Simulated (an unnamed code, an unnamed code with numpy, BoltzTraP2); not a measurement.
```
! title: Sr2SeO (invented, started as CuAu-ordered zincblende): polar coupling, polarons and model mobilities
! method: DFT LDA, scalar-relativistic, plane waves, PAW
! program: the unnamed code and the unnamed code with numpy post-processing
! settings of one run: cutoff 420 eV, 6×6×8 k-mesh, fixed occupations
! cost: 3 runs, 2.8 min in all on 2 threads of Intel Xeon Platinum 8559C (Emerald Rapids), shared host (the runs of this entry)
! notes: The structure was built from a prototype and need not be the compound’s stable phase. The continuum model cannot tell whether a carrier traps itself on a few atoms, as holes do in many halides and oxides. Two models stand side by side: the polaron model dresses the carrier and counts polar modes alone, while the relaxation-time model keeps the bare mass and adds acoustic and impurity scattering, so their mobilities need not agree. Hellwarth’s formula also reads low where kT is well under the phonon energy, by about 3kT/2ħω. These are closed-form models on parabolic, isotropic bands, good for trends. [rest of the remark cut]
! electron polaron: α = 1.69, binding 72 meV, Hellwarth mobility (polar modes) 44.1 cm²/Vs at 300 K
! hole polaron: α = 3.99, binding 177 meV, Hellwarth mobility (polar modes) 3.52 cm²/Vs at 300 K
! electron mobility, model, 300 K, 1e17 cm⁻³: 82.1 cm²/Vs
! electron hydrogenic level: 22.5 meV, effective-mass donor or acceptor, conductivity mass and static constant
! electron bohr radius: 21.7 Å
CELL_PARAMETERS angstrom
4.83271 0.00000 0.00000
0.00000 4.83271 0.00000
0.00000 0.00000 4.05730
ATOMIC_POSITIONS crystal
O 0.00000 0.00000 0.00000
Se 0.50000 0.50000 0.50000
Sr 0.00000 0.50000 0.99993
Sr 0.50000 0.00000 0.00007
```

[Launcher and loader lines and one remark on files are left out of these logs.]

[Logs are printed without paths, hosts, clocks, repeated set-up lines and the standing remarks that a program may print on its own settings, such as how far it seeks lower states.]

[Hosts, paths, dates, database ids (printed as entryN), source tags and the programs' standing remarks are cut or masked in the printed files.]
